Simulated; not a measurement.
# GaN (F-43m): from the cell to its phonons, part 2 of 3

Task: relax GaN (F-43m), then find its harmonic phonons.

DFT LDA, scalar-relativistic, plane waves, PAW; PAW set soft_1.

So far. Step 3 (Tight relaxation): The forces vanish by symmetry and the pressure is -0.001 GPa, within the tolerances set. The cell now holds 11.05 Å³/atom. The relaxed cell has a = 4.455 Å (conventional setting).

### 4. Linear response at the zone centre

The zone centre comes first: it holds the modes that light can see, as far as symmetry allows. The response to a homogeneous field gives the Born charges and the dielectric tensor, and its change with displacement the Raman tensors.

File input.yaml:

```yaml
crystal:
  lattice:
    - [0.0, 2.2276025128, 2.2276025128]
    - [2.2276025128, 0.0, 2.2276025128]
    - [2.2276025128, 2.2276025128, 0.0]
  atoms:
    - { symbol: Ga, position: [0.0, 0.0, 0.0] }
    - { symbol: "N", position: [0.75, 0.75, 0.75] }
kpoints:
  mp_grid: { grid: [12, 12, 12] }
hamiltonian:
  xc: lda
  pseudopotentials: { kind: paw, paw: { folder: soft_1 }, xc_functional: pbe }
scf:
  occupations: { method: fixed }
output:
  eigenvalues: true
phonons:
  method: dfpt
  dielectric: true
  rigid_motions: translations
  raman: true
```

Command:

```sh
> dft run input.yaml --threads 4 --pin off --max-ram 10240MiB --backend cpu --events-out ev --progress --plain --runs-dir out
```

Numbers of over 12 decimals in the logs are rounded to 6 here.

Output:

```text
[...]
Crystal: 2 atoms, lattice volume = 22.108 Å³
Basis set: ecut = 420 eV, 411 PW (Γ), exchange–correlation on 48×48×48 points (8 copies of the dense FFT grid, shifted against one another)
Bands: 13, of which v1, the nominal top of the filled ones, is band 9 counted from 1 (8 counted from 0)
Symmetry: 24 space group operations
k-points: 280 of 1728 (irreducible under 4 space group operations, time reversal used)
[...]
SCF iter   1: F=—  HF=-4082.731356 eV  |F-HF|=—  |Δ(HF+E_count)|=         —  Δρ=1.07e-1  dr2=2.22e0  ethr=3.10e-3  ⟨swp⟩=4.0  Hψ=16111  notcnv=0  defer=370
[...]
SCF iter   8: F=-4082.087849 eV  HF=-4082.087849 eV  |F-HF|=6.55e-11  |Δ(HF+E_count)|=   1.81e-9  Δρ=7.53e-7  dr2=7.51e-11  ethr=1.00e-12  ⟨swp⟩=5.6  Hψ=22421  notcnv=0
SCF 1 converged in 8 iterations: F = -4082.087849 eV  dr2 = 7.51e-11
[...]
NSCF: frozen V_eff on 1 k-points
DFPT response loops at Γ: preconditioner auto → none (the input reference at scf.mixing.eps_inf says where Resta's filter doesn't serve); β = 0.50; Broyden in place of MSR1
── the response to a field inside a basis, on 12×12×12 k-points: an SCF that follows is theirs, and a resumed run solves both again ──
Bands: 10, of which v1, the nominal top of the filled ones, is band 9 counted from 1 (8 counted from 0)
k-points: 182
[...]
Eigensolver: Dense (182 Hₖ)
SCF iter   1: F=—  HF=-4082.089785 eV  |F-HF|=—  |Δ(HF+E_count)|=         —  Δρ=4.95e-4  dr2=9.42e-6  ethr=1.00e-1
[...]
SCF iter   6: F=-4082.089784 eV  HF=-4082.089784 eV  |F-HF|=4.55e-13  |Δ(HF+E_count)|=  9.28e-11  Δρ=4.94e-7  dr2=1.48e-11  ethr=8.57e-12
SCF 1 converged in 6 iterations: F = -4082.089784 eV  dr2 = 1.48e-11
[...]
SCF converged after 8 iterations
Free energy (F): -4082.087849 eV
[...]
Internal energy: -4082.087849 eV  (E = F + TS)
E sigma→0 (E₀):  -4082.087849 eV
Fermi energy:    9.805448 eV
[...]
--- Band table (eV; the first three rows and the last of 280) ---
  k-point 0: bands = [... 5 lower, -3.4683, 9.8054, 9.8054, 9.8054, 11.7667, 20.1474, 20.1474, 20.1474]
  k-point 1: bands = [... 5 lower, -3.4695, 8.9955, 9.7252, 9.7252, 12.3903, 19.7771, 20.2706, 20.2706]
  k-point 2: bands = [... 5 lower, -3.4701, 7.5114, 9.5173, 9.5173, 13.3165, 19.0935, 20.5188, 20.5188]
  k-point 279: bands = [... 5 lower, -1.2721, 3.8936, 5.9120, 5.9422, 15.9946, 18.3826, 20.2309, 20.8609]
--- Phonons (Γ-DFPT): 2 representative perturbations + reference, on 280 of 1728 k-points (Σ response iterations 6) ---
  k mesh reduced under 4 symmetry operations, with k and −k counted as one. Each operation leaves every solved perturbation unchanged. A smaller set is not considered because the run solves the response to a homogeneous field
  ASR residual: 3.851e-4 → 0.000e0 eV/Å²; symmetrization residual: 1.094e-6 eV/Å²
  ASR residual per site (eV/Å²): 3.48e-4 3.85e-4
  Γ frequencies (cm⁻¹): 0.00 0.00 0.00 552.51 552.51 552.51
  ε∞ (high-frequency dielectric tensor):
        5.757653     0.000000     0.000000
        0.000000     5.757653     0.000000
        0.000000     0.000000     5.757653
  ε⁰ (static dielectric tensor: ions relaxed, cell fixed):
       10.088373     0.000000     0.000000
        0.000000    10.088373     0.000000
        0.000000     0.000000    10.088373
  ε⁰ − ε∞ (ionic part):
        4.330720     0.000000     0.000000
        0.000000     4.330720     0.000000
        0.000000     0.000000     4.330720
  softest optical mode at Γ: 552.51 cm⁻¹; the repairs (sum rule, projections) moved no ω² at Γ by more than (2.76 cm⁻¹)²
  Born effective charges Z* (e; rows j = field, columns β = displacement):
    site 0:
         2.63211   -0.00000   -0.00000
         0.00000    2.63211    0.00000
         0.00000    0.00000    2.63211
    site 1:
        -2.63211    0.00000    0.00000
        -0.00000   -2.63211   -0.00000
        -0.00000   -0.00000   -2.63211
  Z* charge neutrality: 5.258e-4 e pre-enforcement
  solved inside a basis spanned on kpoints, on 12×12×12 k-points transformed towards the longest dipole: ε∞ is read to err by 1.5e-2, Z* by 1.4e-2 e (field_mesh: kpoints solves on kpoints); Z* is corrected for what the basis lacks
  Raman tensors (in the event stream and the table raman_tensors.tsv): an entry may err by 2.4e-3 Å², one of the second-order susceptibility by 9.9e-3 pm/V (basis, points and sum rule); their sum over the sites missed zero by 1.063e-5 Å² ahead of its enforcement
  optical modes at Γ without the LO–TO term, one row a degenerate level:
      ω (cm⁻¹)  modes    IR ((D/Å)²/amu)  static Raman (Å⁴/amu)  depolarisation
        552.51      3            41.1103                26.6688           0.750
  optical modes at Γ + LO–TO along q̂ = [1.0000, 0.0000, 0.0000]:
      ω (cm⁻¹)  modes    IR ((D/Å)²/amu)  static Raman (Å⁴/amu)  depolarisation
        552.51      2            27.4068                17.7792           0.750
        731.36      1            13.7034                19.8597           0.750
  optical modes at Γ + LO–TO along q̂ = [0.0000, 1.0000, 0.0000]:
      ω (cm⁻¹)  modes    IR ((D/Å)²/amu)  static Raman (Å⁴/amu)  depolarisation
        552.51      2            27.4068                17.7792           0.750
        731.36      1            13.7034                19.8597           0.750
  optical modes at Γ + LO–TO along q̂ = [0.0000, 0.0000, 1.0000]:
      ω (cm⁻¹)  modes    IR ((D/Å)²/amu)  static Raman (Å⁴/amu)  depolarisation
        552.51      2            27.4068                17.7792           0.750
        731.36      1            13.7034                19.8597           0.750
```

Wall time 56 s (4 threads of Intel Xeon Platinum 8488C (Sapphire Rapids), shared host); peak memory 1.1 GiB.

Reading the cycles: dr2 is the Hartree energy of the density residual (eV), the measure of convergence; HF is the Harris–Foulkes estimate of the energy, which meets the free energy F at convergence.

This step gave:

```yaml
sum_rule_residual_before_enforcement: 3.85e-4 eV/Å²
miss_of_the_charge_sum_rule: 5.26e-4 e
estimated_error_of_the_dielectric_tensor: 0.01516
estimated_error_of_the_born_charges: 0.01372 e
point_group: -43m
highest_optical_mode_at_the_zone_centre_no_lo_to_term: 552.5 cm⁻¹
lowest_optical_zone_centre_mode: 552.5 cm⁻¹
mean_high_frequency_dielectric_constant: 5.758
largest_born_charge_third_of_the_trace: 2.632 e
mean_static_dielectric_constant: 10.09
top_of_the_zone_centre_spectrum_with_the_field: 731.4 cm⁻¹
```

Without the LO-TO term. Patterns of degenerate modes are one choice out of their space. The modes at Γ (shares of kinetic energy by element, %):

```tsv
mode	frequency (cm⁻¹)	symmetry	Ga %	N %
1	0.0	acoustic	83	17
2	0.0	acoustic	83	17
3	0.0	acoustic	83	17
4	552.5	T2	17	83
5	552.5	T2	17	83
6	552.5	T2	17	83
```

Displacements in mode 4 (552.5 cm⁻¹), the largest set to 1:
```
Ga1  0.00 -0.20  0.00
N2   0.00  1.00  0.00
```

Optical modes at the zone centre, without and with the macroscopic field of the longitudinal modes; each column is sorted by frequency, so a row need not hold one and the same mode. Modes with and without the field, by row:

```tsv
rank among optical modes	no field (cm⁻¹)	q along (1, 0, 0) (cm⁻¹)
1	552.5	552.5
2	552.5	552.5
3	552.5	731.4
```

Born charge (rows field, columns displacement) (e), principal values of the symmetric part by kind of site:

```tsv
atom	atoms with these values	low	middle	high	mean
Ga1	1	2.63	2.63	2.63	2.63
N2	1	-2.63	-2.63	-2.63	-2.63
```

In full for N2:

```
-2.63  0.00  0.00
 0.00 -2.63  0.00
 0.00  0.00 -2.63
```

High-frequency dielectric tensor:

```
5.76 0.00 0.00
0.00 5.76 0.00
0.00 0.00 5.76
```

Static dielectric tensor (ions relaxed, fixed cell):

```
10.09  0.00  0.00
 0.00 10.09  0.00
 0.00  0.00 10.09
```

Transverse modes. Lines of the infrared spectrum (strongest = 100):

```tsv
position (cm⁻¹)	label	relative intensity
552	T2	100
```

Activity x (w_L - w)^4 (n + 1)/w, 532 nm, 300 K; the tensors are static ones, while 532 nm light lies above the computed direct gap, where resonance would change the heights; modes without the macroscopic field alone. Lines of the Raman spectrum (strongest = 100):

```tsv
position (cm⁻¹)	label	relative intensity
552	T2	100
```

Static second-order susceptibility (pm/V), twice the coefficient d of second-harmonic generation. Second order susceptibility, by row:

```tsv
field along	xx	yy	zz	yz	xz	xy
x	0	0	0	-8.35	0	0
y	0	0	0	0	-8.35	0
z	0	0	0	0	0	-8.35
```

Before it was imposed, the acoustic sum rule was missed by 3.9e-4 eV/Å² and the charge sum rule by 5.3e-4 e. Small misses are needed for a sound result but don't prove that mesh and cutoff are converged. The lowest optical mode is real, 553 cm⁻¹.

### 5. Response at finite wavevector

Stability and thermal properties need the whole zone. Linear response on a 4×4×4 q mesh gives force constants as far as a supercell of that size would, and the tensors from the zone-centre run are typed in so that the long-range dipole term is interpolated apart.

input.yaml, the sections that differ from step 4:

```yaml
phonons:
  method: dfpt
  qmesh: [4, 4, 4]
  temperatures: { t_max: 1000, t_step: 50 }
  qpath:
    path:
      - [[0.0, 0.0, 0.0], [-0.5, -0.5, 0.0], [-0.375, -0.375, 0.25]]
      - [[-0.375, 0.0, 0.375], [0.0, 0.0, 0.0], [0.0, 0.0, 0.5], [-0.5, -0.25, 0.25], [-0.5, -0.5, 0.0]]
    npoints: 10
  non_analytic_term:
    high_frequency_dielectric_tensor: [[5.7577, 0.0, 0.0], [0.0, 5.7577, 0.0], [0.0, 0.0, 5.7577]]
    born_effective_charges:
      - { species: Ga, tensor: [[2.6321, 0.0, 0.0], [0.0, 2.6321, 0.0], [0.0, 0.0, 2.6321]] }
      - { species: "N", tensor: [[-2.6321, 0.0, 0.0], [0.0, -2.6321, 0.0], [0.0, 0.0, -2.6321]] }
    source: "zone-centre run at this cell"
# crystal, kpoints, hamiltonian, scf, output: as in step 4
```

Output:

```text
Warning: phonons: the dynamical matrix that this run interpolates holds no multipole term above the dipole-dipole one, and a site of this crystal is no centre of inversion, so its interpolated transverse optical and acoustic branches and sound speeds can stay off near Gamma, and the density of states and the thermodynamics with them. What a run solves at a wave vector of phonons.qpoints, Gamma apart, where the deck admits one, is free of this, and under fd what a larger phonons.supercell samples
[...]
Crystal: 2 atoms, lattice volume = 22.108 Å³
Basis set: ecut = 420 eV, 411 PW (Γ), exchange–correlation on 48×48×48 points (8 copies of the dense FFT grid, shifted against one another)
Bands: 13, of which v1, the nominal top of the filled ones, is band 9 counted from 1 (8 counted from 0)
Symmetry: 24 space group operations
k-points: 72 of 1728 (time reversal used)
[...]
SCF iter   1: F=—  HF=-4082.731356 eV  |F-HF|=—  |Δ(HF+E_count)|=         —  Δρ=1.07e-1  dr2=2.22e0  ethr=3.10e-3  ⟨swp⟩=4.0  Hψ=4138  notcnv=0  defer=90
[...]
SCF iter   9: F=-4082.087849 eV  HF=-4082.087849 eV  |F-HF|=9.09e-13  |Δ(HF+E_count)|=  1.55e-11  Δρ=4.64e-8  dr2=1.84e-13  ethr=1.00e-12  ⟨swp⟩=6.1  Hψ=4873  notcnv=0
SCF 1 converged in 9 iterations: F = -4082.087849 eV  dr2 = 1.84e-13
[...]
DFPT response loops at q = (0, 0, 0) (fractional): preconditioner auto → none (the input reference at scf.mixing.eps_inf says where Resta's filter doesn't serve); β = 0.50; Broyden in place of MSR1
[...]
SCF converged after 9 iterations
Free energy (F): -4082.087849 eV
[...]
Internal energy: -4082.087849 eV  (E = F + TS)
E sigma→0 (E₀):  -4082.087849 eV
Fermi energy:    9.805453 eV
[...]
--- Band table (eV; the first three rows and the last of 72) ---
  k-point 0: bands = [... 5 lower, -3.4683, 9.8055, 9.8055, 9.8055, 11.7667, 20.1474, 20.1474, 20.1474]
  k-point 1: bands = [... 5 lower, -3.4695, 8.9955, 9.7253, 9.7253, 12.3903, 19.7771, 20.2706, 20.2706]
  k-point 2: bands = [... 5 lower, -3.4701, 7.5114, 9.5173, 9.5173, 13.3165, 19.0935, 20.5188, 20.5188]
  k-point 71: bands = [... 5 lower, -1.2721, 3.8936, 5.9120, 5.9422, 15.9946, 18.3826, 20.2309, 20.8609]
--- Phonons (Γ-DFPT): 2 representative perturbations + reference (Σ response iterations 6) ---
  ASR residual: 4.227e-5 → 0.000e0 eV/Å²; symmetrization residual: 9.842e-7 eV/Å²
  ASR residual per site (eV/Å²): 4.23e-5 1.04e-5
  Γ frequencies (cm⁻¹): 0.00 0.00 0.00 552.51 552.51 552.51
--- Phonons (arbitrary-q DFPT): 8 irreducible q on the 4×4×4 mesh ---
  q = [0.0000, 0.0000, 0.0000] (star 1, of the zone-centre solve; hermiticity 1.50e-7, symmetrization 1.99e-12): -0.00 -0.00 0.00 552.51 552.51 552.51
  q = [0.0000, 0.0000, 0.2500] (star 8, 2 solved perturbations on 936 of 1728 k-point pairs; hermiticity 1.28e-7, symmetrization 7.03e-13): 104.40 104.40 240.15 566.76 566.76 716.16
[...]
q = [0.0000, 0.2500, 0.2500] (star 6, 4 solved perturbations in 1608 linear systems a pass and spin channel, the states on 510 of 1728 k-point pairs; hermiticity 1.53e-7, symmetrization 1.48e-13): 150.05 150.05 235.04 589.81 589.81 715.23
[...]
sum rule: each row above includes the acoustic sum rule's correction from the zone centre's row sums; it moved no ω² by more than (0.45 cm⁻¹)²
  mesh force constants: q→R imaginary residual 4.32e-18; ASR residual 4.227e-5 → 0.000e0 eV/Å²; symmetrization residual 1.066e-14 eV/Å²
  interpolated dispersion: 63 rows × 6 modes
  density of states and harmonic sums: on the 24×24×24 q-mesh, interpolated from the force constants of a 4×4×4 supercell (with the dipole–dipole term of supplied tensors)
  largest difference from the sums on the solved wave vectors: F 8.66e-3 eV, S 1.27e-5 and C_V 3.97e-6 eV/K
  zero-point energy: 0.157479 eV/cell   skipped modes (ω ≤ 0): 3   left out of the sums: 3.62e-5 of the cell's modes: C_V's classical limit lies that fraction below 3 k_B per atom; for a crystal, a wire or a layer, F and S can be off by more, and a phonons.interpolated_qmesh denser along its periods is the remedy for the sampling
```

Wall time 1.9 min (4 threads); peak memory 1.6 GiB.

This step gave:

```yaml
sum_rule_residual_before_enforcement: 4.23e-5 eV/Å²
lowest_frequency_on_the_path: 0 cm⁻¹
highest_frequency_on_the_path_or_at_a_solved_wavevector: 731.4 cm⁻¹
mean_frequency: 423.4 cm⁻¹
debye_temperature_second_moment: 886 K
logarithmic_mean_frequency: 356.2 cm⁻¹
lowest_mode_on_the_q_mesh_acoustic_modes_at_gamma_apart: 104.4 cm⁻¹
zero_point_energy_per_atom: 78.74 meV
heat_capacity_at_300_k: 17.46 J/(mol atoms K)
vibrational_entropy_at_300_k: 16.08 J/(mol atoms K)
edges_of_the_widest_gap_between_branches_on_path_and_mesh: 346.7, 552.5 cm⁻¹
```

Frequencies (cm⁻¹) solved at each irreducible wavevector; negative means imaginary. Frequencies by wavevector, by row:

```tsv
q in reciprocal lattice units	star	mode 1	mode 2	mode 3	mode 4	mode 5	mode 6
0 0 0	1	0	0	0	552.5	552.5	552.5
0 0 0.25	8	104.4	104.4	240.2	566.8	566.8	716.2
0 0 -0.5	4	137.5	137.5	341.2	576.5	576.5	698.1
0 0.25 0.25	6	150.1	150.1	235	589.8	589.8	715.2
0 0.25 -0.5	24	173.5	215.5	309.2	598.8	629.6	691.4
0 0.25 -0.25	12	148.4	215.4	284.8	579.6	630.8	696.3
0 -0.5 -0.5	3	193.3	193.3	346.7	615.8	615.8	688.6
0.25 -0.5 -0.25	6	211.1	245	301.8	627.5	638.2	681.7
```

(Part 2 of 3 ends here.)

[Logs are printed without paths, hosts, clocks, repeated set-up lines and the standing remarks that a program may print on its own settings, such as how far it seeks lower states.]

[Hosts, paths, dates, database ids (printed as entryN), source tags and the programs' standing remarks are cut or masked in the printed files.]
